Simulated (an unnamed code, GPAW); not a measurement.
**Cutoff, mesh and smearing for a 12-layer slab of Mo(111)**

Aim: the settings at which the work function of a 12-layer slab of Mo(111) stops moving.

Main program and level: GPAW 26.7.0 and the unnamed code; unnamed-code plane waves; slab in vacuum with a dipole correction, relaxation, in the first sound run; inputs show where later runs differ.

This is a report of a sequence of runs, with most program output left out.

## (1) Starting point

The cell holds 12 atoms: 12 Mo. Cell: a = 4.455 Å, b = 4.455 Å, c = 26.003 Å, α = 90.0°, β = 90.0°, γ = 60.0°. Vacuum lies along c.

## (2) Relaxation

The atoms are relaxed first, since the surface dipole, and with it the work function, follows the positions of the outer layers. The lowest 5 atoms are held at bulk positions and keep their forces.

The input, input.yaml:

```yaml
crystal:
  lattice:
    - [4.4547727215, 0.0, 0.0]
    - [2.2273863607, 3.8579463449, 0.0]
    - [0.0, 0.0, 26.0025934137]
  atoms:
    - { symbol: Mo, position: [0.3333333333, 0.3333333333, 0.3076616195] }
    - { symbol: Mo, position: [0.6666666667, 0.6666666667, 0.3426322341] }
    - { symbol: Mo, position: [0.0, 0.0, 0.3776028488] }
    - { symbol: Mo, position: [0.3333333333, 0.3333333333, 0.4125734634] }
    - { symbol: Mo, position: [0.6666666667, 0.6666666667, 0.447544078] }
    - { symbol: Mo, position: [0.0, 0.0, 0.4825146927] }
    - { symbol: Mo, position: [0.3333333333, 0.3333333333, 0.5174853073] }
    - { symbol: Mo, position: [0.6666666667, 0.6666666667, 0.552455922] }
    - { symbol: Mo, position: [0.0, 0.0, 0.5874265366] }
    - { symbol: Mo, position: [0.3333333333, 0.3333333333, 0.6223971512] }
    - { symbol: Mo, position: [0.6666666667, 0.6666666667, 0.6573677659] }
    - { symbol: Mo, position: [0.0, 0.0, 0.6923383805] }
kpoints:
  mp_grid: { grid: [8, 8, 1] }
hamiltonian:
  xc: pbe
scf:
  occupations: { method: fermi_dirac, width: 0.1 }
efield:
  axis: 3
  dipole_correction: true
  ramp_width: 0.05
relax:
  f_tol: 0.02
  max_steps: 60
  constraints: [{ sites: [0, 1, 2, 3, 4] }]
output:
  write_potential: true
  write_density: true
  volumetric_format: npy
```

Command:

```
> dft run input.yaml --threads 4 --pin off --max-ram 8192MiB --backend cpu --events-out ev --progress --plain --runs-dir out
```

Run time: 1.9 min. Hardware: 4 threads of Arm Neoverse N1, shared host; peak memory 1.2 GiB; 7.4 min of CPU time.

Relaxation path:

```tsv
step	energy less that of the first step (eV)	largest force component (eV/Å)
1	0.0000	2.1050
2	-0.3286	0.5823
3	-0.3566	0.2854
4	-0.3626	0.0704
5	-0.3629	0.0190
```

Forces are held to the 6 operations that the run works with; a distortion that breaks them can't arise in this run.

The atoms that moved most (Å):

```tsv
atom	dx	dy	dz	length
Mo12	0.000	0.000	-0.219	0.219
Mo10	0.000	0.000	0.151	0.151
Mo8	0.000	0.000	0.060	0.060
Mo9	0.000	0.000	0.043	0.043
Mo11	0.000	0.000	-0.032	0.032
Mo7	0.000	0.000	0.023	0.023
Mo6	0.000	0.000	0.006	0.006
```

The relaxed structure:

```
Mo
1.0
     4.45477    0.00000    0.00000
     2.22739    3.85795    0.00000
     0.00000    0.00000   26.00259
Mo
12
Cartesian
  2.2274 1.2860 8.0000
  4.4548 2.5720 8.9093
  0.0000 0.0000 9.8187
  2.2274 1.2860 10.7280
  4.4548 2.5720 11.6373
  0.0000 0.0000 12.5526
  2.2274 1.2860 13.4790
  4.4548 2.5720 14.4257
  0.0000 0.0000 15.3177
  2.2274 1.2860 16.3348
  4.4548 2.5720 17.0609
  0.0000 0.0000 17.7839
```

Numbers from this step:

```
free energy             : -59465.6176 eV
smearing term TS        : 0.3193 eV
symmetry operations     : 6
upper work function     : 4.005 eV
lower work function     : 3.696 eV
dipole along the normal : -0.02934 e·Å
dipole field            : -0.01188 V/Å
vacuum level above      : 10.66 eV
vacuum level below      : 10.35 eV
```

The electrostatic potential energy of an electron (with the applied field's), less the Fermi level, planar mean by z:

```tsv
z (Å)	electrostatic potential energy of an electron (with the applied field's), less the Fermi level, planar mean (eV)
0.0	3.85
0.5	3.73
1.0	3.70
1.5	3.70
2.0	3.70
2.5	3.70
3.0	3.70
3.5	3.70
4.0	3.69
4.5	3.69
5.0	3.67
5.5	3.61
6.0	3.43
6.5	2.90
7.0	1.17
7.5	-4.30
8.0	-9.75
8.5	-12.4
9.0	-12.3
9.5	-12.8
10.0	-12.7
10.5	-12.8
11.0	-12.9
11.5	-12.6
12.0	-12.9
12.5	-12.3
13.0	-12.8
13.5	-12.1
14.0	-12.6
14.5	-12.5
15.0	-12.9
15.5	-11.7
16.0	-12.2
16.5	-14.8
17.0	-15.9
17.5	-14.9
18.0	-9.00
18.5	-1.60
19.0	2.37
19.5	3.49
20.0	3.84
20.5	3.95
21.0	3.99
21.5	4.00
22.0	4.00
22.5	4.00
23.0	4.00
23.5	4.00
24.0	4.00
24.5	4.00
25.0	4.00
25.5	3.97
```

Table of valence density, planar mean by z:

```tsv
z (Å)	valence density, planar mean (e/Å³)
4	9.0e-5
5	8.0e-4
6	0.00712
7	0.0814
8	0.782
9	0.890
10	0.892
11	0.896
12	0.890
13	0.878
14	0.861
15	0.897
16	0.843
17	1.07
18	0.714
19	0.0490
20	0.00479
21	4.9e-4
22	4.8e-5
```

The relaxation lowered the energy of the cell by 0.363 eV.

## (3) Plane waves, PBE

The work function is the vacuum plateau of the electrostatic potential less the Fermi level; a dipole layer lets the two faces have plateaus of their own.

This step: GPAW, PAW setups; slab in vacuum (GPAW 26.7.0).

The input, run.py:

```python
import json
import numpy as np
from ase import Atoms
from gpaw import GPAW, PW

slab = Atoms(
    ['Mo', 'Mo', 'Mo', 'Mo', 'Mo', 'Mo', 'Mo', 'Mo', 'Mo', 'Mo', 'Mo', 'Mo'],
    positions=[
        [2.22739, 1.28598, 8.00000],
        [4.45477, 2.57196, 8.90933],
        [0.00000, 0.00000, 9.81865],
        [2.22739, 1.28598, 10.72798],
        [4.45477, 2.57196, 11.63731],
        [-0.00000, -0.00000, 12.55264],
        [2.22739, 1.28598, 13.47900],
        [4.45477, 2.57196, 14.42566],
        [-0.00000, 0.00000, 15.31767],
        [2.22739, 1.28598, 16.33478],
        [4.45477, 2.57196, 17.06088],
        [-0.00000, 0.00000, 17.78394]],
    cell=[[4.45477, 0.0, 0.0], [2.22739, 3.85795, 0.0], [0.0, 0.0, 26.00259]],
    pbc=[True, True, False])

slab.calc = GPAW(mode=PW(400), xc='PBE', kpts={'size': (8, 8, 1), 'gamma': True},
                 occupations={'name': 'fermi-dirac', 'width': 0.1}, nbands='160%',
                 convergence={'density': 1e-05}, maxiter=200,
                 poissonsolver={'dipolelayer': 'xy'},
                 symmetry={'tolerance': 1e-3}, txt='slab.txt')
result = {}
energy = slab.get_potential_energy()
fermi = slab.calc.get_fermi_level()
v = slab.calc.get_electrostatic_potential().mean((0, 1)) - fermi
n = slab.calc.get_pseudo_density().mean((0, 1))
L = slab.cell[2, 2]
z = np.arange(len(v)) * L / len(v)
low, high = slab.positions[:, 2].min(), slab.positions[:, 2].max()
below, above = np.interp([low - 5.8, high + 5.8], z, v)
slopes = [np.interp(x, z, np.gradient(v, z)) for x in (low - 5.8, high + 5.8)]
eps = np.array([[slab.calc.get_eigenvalues(k, s) for k in range(len(slab.calc.get_ibz_k_points()))]
                for s in range(slab.calc.get_number_of_spins())]) - fermi
top, bottom = eps[eps < 0].max(), eps[eps > 0].min()
dipole = slab.get_dipole_moment()[2]
print(f'energy {energy:.4f} eV, Fermi level {fermi:.4f} eV, dipole {dipole:.5f} e A')
print(f'potential 5.8 A off the faces, from the Fermi level: lower {below:.4f} eV, upper {above:.4f} eV')
print(f'slope of the potential there: lower {slopes[0]:.5f}, upper {slopes[1]:.5f} eV/A')
print(f'nearest levels on the mesh: {top:.4f} and {bottom:.4f} eV')
print('magnetic moment', round(slab.get_magnetic_moment(), 3))
result.update(energy=energy, fermi=fermi, dipole=dipole, below=below, above=above, slopes=slopes, edges=[top, bottom],
              z=z.tolist(), v=v.tolist(), n=n.tolist(), positions=slab.positions.tolist(),
              forces=slab.get_forces(apply_constraint=False).tolist(), moments=slab.get_magnetic_moments().tolist())
json.dump(result, open('result.json', 'w'))
```

Command:

```
> OMP_NUM_THREADS=1 OPENBLAS_NUM_THREADS=1 python run.py
```

Numbers from this step:

- dipole along the normal: -0.02884 e·Å
- levels nearest the Fermi level on the mesh: -0.03758, 0.002924 eV from the Fermi level
- upper work function: 3.996 eV
- lower work function: 3.692 eV

The electrostatic potential energy of an electron (without an applied field's), less the Fermi level, planar mean oscillates, so the rows of the table below give means over windows of 1 Å about each position, cut where the curve ends. Its maxima inside the range that stand out by 2 % of the span (Å: eV): 9.3: -12.7, 10.3: -12.9, 11.2: -12.8, 12.1: -12.7, 13.0: -12.4, 14.0: -12.2, 14.8: -13.0, 15.8: -11.3. Its minima: 8.9: -13.8, 9.9: -14.2, 10.7: -14.2, 11.6: -14.1, 12.6: -14.0, 13.4: -13.8, 14.4: -14.0, 15.3: -13.7, 17.0: -17.1.

The electrostatic potential energy of an electron (without an applied field's), less the Fermi level, planar mean by z; means over each step:

```tsv
z (Å)	electrostatic potential energy of an electron (without an applied field's), less the Fermi level, planar mean (eV)
0	3.75
1	3.69
2	3.69
3	3.69
4	3.69
5	3.65
6	3.37
7	0.644
8	-10.1
9	-13.1
10	-13.5
11	-13.5
12	-13.4
13	-13.2
14	-13.1
15	-13.4
16	-13.1
17	-16.5
18	-9.38
19	1.98
20	3.79
21	3.97
22	3.99
23	4.00
24	4.00
25	4.00
```

The pseudo valence density, planar mean oscillates, so the rows of the table below give means over windows of 0.87 Å about each position, cut where the curve ends. Its maxima inside the range that stand out by 2 % of the span (Å: e/Å³): 8.02: 0.940, 8.88: 1.03, 9.75: 1.02, 10.83: 1.00, 11.70: 1.02, 12.57: 1.03, 13.43: 1.02, 14.52: 1.00, 15.38: 1.00, 16.47: 1.07, 17.12: 1.14, 17.77: 1.02. Its minima: 8.45: 0.721, 9.32: 0.765, 10.18: 0.779, 11.27: 0.778, 12.13: 0.753, 13.00: 0.735, 13.87: 0.738, 14.95: 0.783, 15.82: 0.665, 16.68: 1.01, 17.55: 0.984.

The pseudo valence density, planar mean by z; means over each step:

z (Å), pseudo valence density, planar mean (e/Å³) and a bar:
```
     3.91       0.00 
     4.78       0.00 
     5.65       0.00 
     6.52       0.03 #
     7.39       0.32 #########
     8.26       0.83 #######################
     9.13       0.89 #########################
    10.00       0.89 #########################
    10.87       0.90 #########################
    11.74       0.90 #########################
    12.61       0.89 #########################
    13.48       0.88 #########################
    14.35       0.88 #########################
    15.22       0.88 #########################
    16.09       0.88 #########################
    16.96       1.07 ##############################
    17.83       0.83 #######################
    18.70       0.14 ####
    19.57       0.02 
    20.44       0.00 
    21.31       0.00 
    22.18       0.00
```

Force by atom:

```tsv
atom	x (eV/Å)	y (eV/Å)	z (eV/Å)	size
Mo1	0.00	0.00	2.06	2.06
Mo2	0.00	0.00	0.07	0.07
Mo3	0.00	0.00	-0.81	0.81
Mo4	0.00	0.00	-1.03	1.03
Mo5	0.00	0.00	-0.27	0.27
Mo6	0.00	0.00	-0.01	0.01
Mo7	0.00	0.00	0.02	0.02
Mo8	0.00	0.00	0.01	0.01
Mo9	0.00	0.00	-0.06	0.06
Mo10	0.00	0.00	-0.01	0.01
Mo11	0.00	0.00	-0.03	0.03
Mo12	0.00	0.00	0.04	0.04
```

The potential is flat to 2.5e-4 eV/Å where it is read, so the vacuum is wide enough. The geometry is the other program's minimum; here the largest force on a free atom is 0.056 eV/Å.

## (4) Cutoff 200

The cutoff limits how sharply the smooth valence waves can vary, which tells mostly near the atoms.

Changes to run.py since step 3:

```diff
@@ -23,3 +23,3 @@
 
-slab.calc = GPAW(mode=PW(400), xc='PBE', kpts={'size': (8, 8, 1), 'gamma': True},
+slab.calc = GPAW(mode=PW(200), xc='PBE', kpts={'size': (8, 8, 1), 'gamma': True},
                  occupations={'name': 'fermi-dirac', 'width': 0.1}, nbands='160%',
```

The run finished. A setting was moved off its sound value on purpose, so it serves as a test and not as the result.

The fault put into the input: a cutoff under that of the base run: the energy of the cell lies 11 eV from the base value (ecut = 200).

Side by side:

```tsv
quantity	this run	sound run	difference
dipole along the normal (e·Å)	-0.028253	-0.028842	5.9e-4
upper work function (eV)	4.0165	3.9962	0.0203
lower work function (eV)	3.7084	3.6921	0.0163
```

## (5) Cutoff 300

Changes to run.py since step 4:

```diff
@@ -23,3 +23,3 @@
 
-slab.calc = GPAW(mode=PW(200), xc='PBE', kpts={'size': (8, 8, 1), 'gamma': True},
+slab.calc = GPAW(mode=PW(300), xc='PBE', kpts={'size': (8, 8, 1), 'gamma': True},
                  occupations={'name': 'fermi-dirac', 'width': 0.1}, nbands='160%',
```

The run finished. A setting was moved off its sound value on purpose, so it serves as a test and not as the result.

The fault put into the input: a cutoff under that of the base run: the energy of the cell lies 2.4 eV from the base value (ecut = 300).

The two runs compared:

```tsv
quantity	this run	sound run	difference
dipole along the normal (e·Å)	-0.028673	-0.028842	1.7e-4
upper work function (eV)	4.0015	3.9962	0.00530
lower work function (eV)	3.6998	3.6921	0.00768
```

## (6) Cutoff 700: ecut = 700

Changes to run.py since step 5:

```diff
@@ -23,3 +23,3 @@
 
-slab.calc = GPAW(mode=PW(300), xc='PBE', kpts={'size': (8, 8, 1), 'gamma': True},
+slab.calc = GPAW(mode=PW(700), xc='PBE', kpts={'size': (8, 8, 1), 'gamma': True},
                  occupations={'name': 'fermi-dirac', 'width': 0.1}, nbands='160%',
```

This step gave:

```
dipole along the normal                    : -0.02888 e·Å
levels nearest the Fermi level on the mesh : -0.03748, 0.003027 eV from the Fermi level
upper work function                        : 3.995 eV
```

The electrostatic potential energy of an electron (without an applied field's), less the Fermi level, planar mean oscillates, so the rows of the table below give means over windows of 0.98 Å about each position, cut where the curve ends. Its maxima inside the range that stand out by 2 % of the span (Å: eV): 9.34: -12.6, 10.24: -12.9, 11.21: -12.8, 12.11: -12.7, 13.00: -12.4, 13.98: -12.2, 14.95: -13.0, 15.76: -11.4. Its minima: 8.94: -13.9, 9.83: -14.2, 10.73: -14.2, 11.62: -14.1, 12.51: -14.0, 13.49: -13.8, 14.46: -14.1, 15.28: -13.7, 17.06: -17.1.

The electrostatic potential energy of an electron (without an applied field's), less the Fermi level, planar mean by z; means over each step:

```tsv
z (Å)	electrostatic potential energy of an electron (without an applied field's), less the Fermi level, planar mean (eV)
0.49	3.72
1.47	3.69
2.45	3.69
3.43	3.69
4.41	3.68
5.39	3.60
6.37	2.96
7.35	-2.65
8.33	-12.1
9.31	-13.4
10.29	-13.6
11.27	-13.5
12.25	-13.4
13.23	-13.1
14.21	-13.1
15.19	-13.1
16.17	-13.8
17.15	-16.4
18.13	-7.46
19.11	2.45
20.09	3.83
21.07	3.98
22.05	3.99
23.03	4.00
24.01	4.00
24.99	4.00
```

The pseudo valence density, planar mean oscillates, so the rows of the table below give means over windows of 1 Å about each position, cut where the curve ends. Its maxima inside the range that stand out by 2 % of the span (Å: e/Å³): 8.0: 0.923, 8.9: 1.03, 9.8: 1.02, 10.7: 1.04, 11.7: 1.02, 12.5: 1.02, 13.5: 1.02, 14.5: 1.02, 15.3: 1.02, 16.4: 1.09, 17.1: 1.15, 17.7: 1.03. Its minima: 8.5: 0.722, 9.4: 0.771, 10.2: 0.758, 11.2: 0.758, 12.0: 0.763, 13.0: 0.735, 14.0: 0.717, 15.0: 0.783, 15.8: 0.674, 16.7: 1.01, 17.4: 0.979.

The pseudo valence density, planar mean by z; means over each step:

```tsv
z (Å)	pseudo valence density, planar mean (e/Å³)
4	1.1e-4
5	9.8e-4
6	0.00863
7	0.110
8	0.740
9	0.880
10	0.890
11	0.898
12	0.897
13	0.888
14	0.875
15	0.898
16	0.867
17	1.06
18	0.690
19	0.0658
20	0.00585
21	6.1e-4
22	6.3e-5
```

Force by atom:

```tsv
atom	x (eV/Å)	y (eV/Å)	z (eV/Å)	size
Mo1	0.00	0.00	2.07	2.07
Mo2	0.00	0.00	0.07	0.07
Mo3	0.00	0.00	-0.81	0.81
Mo4	0.00	0.00	-1.03	1.03
Mo5	0.00	0.00	-0.27	0.27
Mo6	0.00	0.00	-0.02	0.02
Mo7	0.00	0.00	0.02	0.02
Mo8	0.00	0.00	0.02	0.02
Mo9	0.00	0.00	-0.06	0.06
Mo10	0.00	0.00	-0.01	0.01
Mo11	0.00	0.00	-0.03	0.03
Mo12	0.00	0.00	0.04	0.04
```

The upper face's work function is 3.995 eV, against 3.996 eV in the first plane-wave PBE run at this geometry.

## (7) K mesh 3×3

The mesh in the plane samples the bands: a metal's Fermi level needs it dense, and band edges must lie on it.

Changes to run.py since step 6:

```diff
@@ -23,3 +23,3 @@
 
-slab.calc = GPAW(mode=PW(700), xc='PBE', kpts={'size': (8, 8, 1), 'gamma': True},
+slab.calc = GPAW(mode=PW(400), xc='PBE', kpts={'size': (3, 3, 1), 'gamma': True},
                  occupations={'name': 'fermi-dirac', 'width': 0.1}, nbands='160%',
```

The run finished with changed settings (kpts = [3, 3]); it serves as a test.

Side by side:

```tsv
quantity	this run	sound run	difference
dipole along the normal (e·Å)	-0.022965	-0.028842	0.00588
upper work function (eV)	3.9874	3.9962	-0.00883
lower work function (eV)	3.7451	3.6921	0.0530
```

One result that differs is the dipole along the normal, -0.0230 e·Å against -0.0288 e·Å.

## (8) K mesh 5×5

Changes to run.py since step 7:

```diff
@@ -23,3 +23,3 @@
 
-slab.calc = GPAW(mode=PW(400), xc='PBE', kpts={'size': (3, 3, 1), 'gamma': True},
+slab.calc = GPAW(mode=PW(400), xc='PBE', kpts={'size': (5, 5, 1), 'gamma': True},
                  occupations={'name': 'fermi-dirac', 'width': 0.1}, nbands='160%',
```

The run finished with changed settings (kpts = [5, 5]); it serves as a test.

Side by side:

```tsv
quantity	this run	sound run	difference
dipole along the normal (e·Å)	-0.030124	-0.028842	-0.00128
upper work function (eV)	4.0017	3.9962	0.00553
lower work function (eV)	3.6841	3.6921	-0.00800
```

## (9) K mesh 12×12: kpts = [12, 12]

Changes to run.py since step 8:

```diff
@@ -23,3 +23,3 @@
 
-slab.calc = GPAW(mode=PW(400), xc='PBE', kpts={'size': (5, 5, 1), 'gamma': True},
+slab.calc = GPAW(mode=PW(400), xc='PBE', kpts={'size': (12, 12, 1), 'gamma': True},
                  occupations={'name': 'fermi-dirac', 'width': 0.1}, nbands='160%',
```

Numbers from this step:

```yaml
dipole_along_the_normal: -0.02917 e·Å
levels_nearest_the_fermi_level_on_the_mesh: -0.005179, 0.007112 eV from the Fermi level
upper_work_function: 3.997 eV
lower_work_function: 3.689 eV
```

The electrostatic potential energy of an electron (without an applied field's), less the Fermi level, planar mean oscillates, so the rows of the table below give means over windows of 1 Å about each position, cut where the curve ends. Its maxima inside the range that stand out by 2 % of the span (Å: eV): 9.3: -12.7, 10.3: -12.8, 11.2: -12.8, 12.1: -12.7, 13.0: -12.4, 14.0: -12.2, 14.8: -12.9, 15.8: -11.3. Its minima: 8.9: -13.8, 9.9: -14.2, 10.7: -14.2, 11.6: -14.1, 12.6: -14.0, 13.4: -13.8, 14.4: -14.0, 15.3: -13.7, 17.0: -17.1.

Table of electrostatic potential energy of an electron (without an applied field's), less the Fermi level, planar mean by z; means over each step:

```tsv
z (Å)	electrostatic potential energy of an electron (without an applied field's), less the Fermi level, planar mean (eV)
0	3.75
1	3.69
2	3.69
3	3.69
4	3.69
5	3.65
6	3.36
7	0.644
8	-10.1
9	-13.1
10	-13.5
11	-13.5
12	-13.4
13	-13.2
14	-13.1
15	-13.4
16	-13.1
17	-16.5
18	-9.38
19	1.98
20	3.79
21	3.98
22	3.99
23	4.00
24	4.00
25	4.00
```

The upper face's work function is 3.997 eV, against 3.996 eV in the first plane-wave PBE run at this geometry.

(Part 1 of 2 ends here.)

[Logs are printed without paths, hosts, clocks, repeated set-up lines and the standing remarks that a program may print on its own settings, such as how far it seeks lower states.]

[Hosts, paths, dates, database ids (printed as entryN), source tags and the programs' standing remarks are cut or masked in the printed files.]
